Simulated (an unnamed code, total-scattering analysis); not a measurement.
**amorphous As2Se3: neutron diffraction with isotope substitution**

Two samples of amorphous As2Se3 (As 40.0, Se 60.0 atom %; 300 K, fixed volume (mean pressure 0.6 GPa); ρ₀ = 0.0354 Å⁻³) differ only in the isotope of Se: 76Se (b = 12.2 fm) and 82Se (b = 6.34 fm). Other lengths: As 6.58 fm. The data are simulated by ab initio molecular dynamics with the unnamed code (PBE, plane waves, PAW set soft_1, Langevin thermostat, no spin, fixed volume). The average runs over 2.97 ps of 65 atoms, so shells between rare elements are rough. Mean temperature 304 K, largest m.s.d. 0.20 Å², energy drift +1 meV an atom (last third less first, no steady trend), Langevin friction 10 ps⁻¹; the first quarter of the run is discarded. Preparation: atoms packed at random with minimum distances, then 2.4 ps at 1500 K, 2.2 ps at 930 K and 2.2 ps at 500 K with a cheaper basis and a friction of 10 ps⁻¹ (mean temperature of the first stage 1488 K), too short to forget the start in full. So short a stretch relaxes bonds and nearest shells but still remembers its start. It is rigid on the time of the run. Its As–As bonds (1.0 per As) come largely from the quick preparation; the real material is better ordered chemically. A cell quenched within picoseconds keeps more over- and under-coordinated atoms than a real glass or film, so this is a model of such a quench. The partials come from the cell's reciprocal vectors below 4 Å⁻¹ and from g(r) above; absorption, incoherent and inelastic scattering are left out. F(Q) = Σ ci cj bi bj (Sij − 1), in barn per steradian and atom:

```tsv
Q (Å⁻¹)	76Se	82Se	difference
0.6	-0.978	-0.376	-0.602
0.9	-0.861	-0.324	-0.537
1.2	-0.780	-0.279	-0.501
1.5	-0.523	-0.224	-0.299
1.8	-0.275	-0.164	-0.111
2.1	0.366	0.122	0.244
2.4	0.094	0.020	0.073
2.7	-0.010	0.023	-0.033
3.0	-0.140	-0.038	-0.101
3.3	0.128	0.076	0.052
3.6	0.306	0.116	0.190
3.9	0.067	0.019	0.049
4.2	-0.212	-0.093	-0.119
4.5	-0.224	-0.098	-0.126
4.8	-0.077	-0.036	-0.041
5.1	0.014	0.007	0.007
5.4	0.089	0.042	0.047
5.7	0.159	0.071	0.088
6.0	0.093	0.044	0.049
6.3	-0.044	-0.014	-0.030
6.6	-0.080	-0.036	-0.043
6.9	-0.057	-0.034	-0.022
7.2	-0.052	-0.029	-0.023
7.5	-0.022	-0.008	-0.015
7.8	0.027	0.018	0.009
8.1	0.052	0.027	0.024
8.4	0.056	0.027	0.029
8.7	0.038	0.017	0.022
9.0	-0.008	-0.006	-0.002
9.3	-0.048	-0.025	-0.023
9.6	-0.055	-0.027	-0.028
9.9	-0.037	-0.016	-0.021
10.2	0.003	0.004	-0.001
10.5	0.041	0.020	0.021
10.8	0.046	0.022	0.023
```

The first difference in real space, ΔG(r), in barn (from the pair functions, so without the broadening of a finite Q range):

```
r (Å)  first difference G(r)
 1.78                 -0.566
 1.86                 -0.566
 1.94                 -0.566
 2.02                 -0.566
 2.10                 -0.566
 2.18                 -0.565
 2.26                 -0.488
 2.34                  0.195
 2.42                  0.939
 2.50                  0.682
 2.58                  0.131
 2.66                 -0.145
 2.74                 -0.306
 2.82                 -0.367
 2.90                 -0.345
 2.98                 -0.289
 3.06                 -0.221
 3.14                 -0.162
 3.22                 -0.140
 3.30                 -0.037
 3.38                  0.009
 3.46                  0.189
 3.54                  0.272
 3.62                  0.373
 3.70                  0.430
 3.78                  0.469
 3.86                  0.371
 3.94                  0.292
 4.02                  0.185
 4.10                  0.093
 4.18                  0.083
 4.26                  0.046
 4.34                 -0.011
 4.42                 -0.080
 4.50                 -0.072
 4.58                 -0.111
 4.66                 -0.129
 4.74                 -0.157
 4.82                 -0.158
 4.90                 -0.165
 4.98                 -0.151
```

**Question.** Which pairs survive in the difference, and what is the first shell of Se?

Pairs without Se cancel. ΔG(r) = Σ W [g(r) − 1] with W = 2 c(Se) c(j) b(j) Δb, and c(Se)² (b₁² − b₂²) for Se–Se: Se–As 0.1851, Se–Se 0.3911 barn. At small r, ΔG → −ΣW = -0.576; in this finite cell the Se–Se term carries (N − 1)/N with N = 39 atoms of Se, which gives -0.566.

The first feature holds Se–Se (2.40 Å, 0.8 neighbours by the coordinates) and As–Se (2.46 Å, 1.4 neighbours by the coordinates) together, so its area gives only their weighted sum.

Shells of Se from the coordinates: Se–Se at 2.40 Å, 0.8 neighbours to 2.90 Å; As–Se at 2.46 Å, 1.4 neighbours to 2.82 Å, a soft count (first peaks with a usable minimum only).

Wall times in the study that this comes from, which may hold more runs than are used here (unnamed code, PBE, As2Se3, 65 atoms, k-mesh 1×1×1), all on 1 × NVIDIA GB200 (shared by up to 3 runs) with 16 threads of Arm Neoverse V2, shared host:

| run | cutoff | wall time |
| --- | --- | --- |
| dynamics of 689 steps | 300 eV | 5.5 min |
| dynamics of 628 steps | 300 eV | 5.4 min |
| dynamics of 621 steps | 300 eV | 4.7 min |
| dynamics of 1500 steps | 420 eV | 16 min |

[Logs are printed without paths, hosts, clocks, repeated set-up lines and the standing remarks that a program may print on its own settings, such as how far it seeks lower states.]
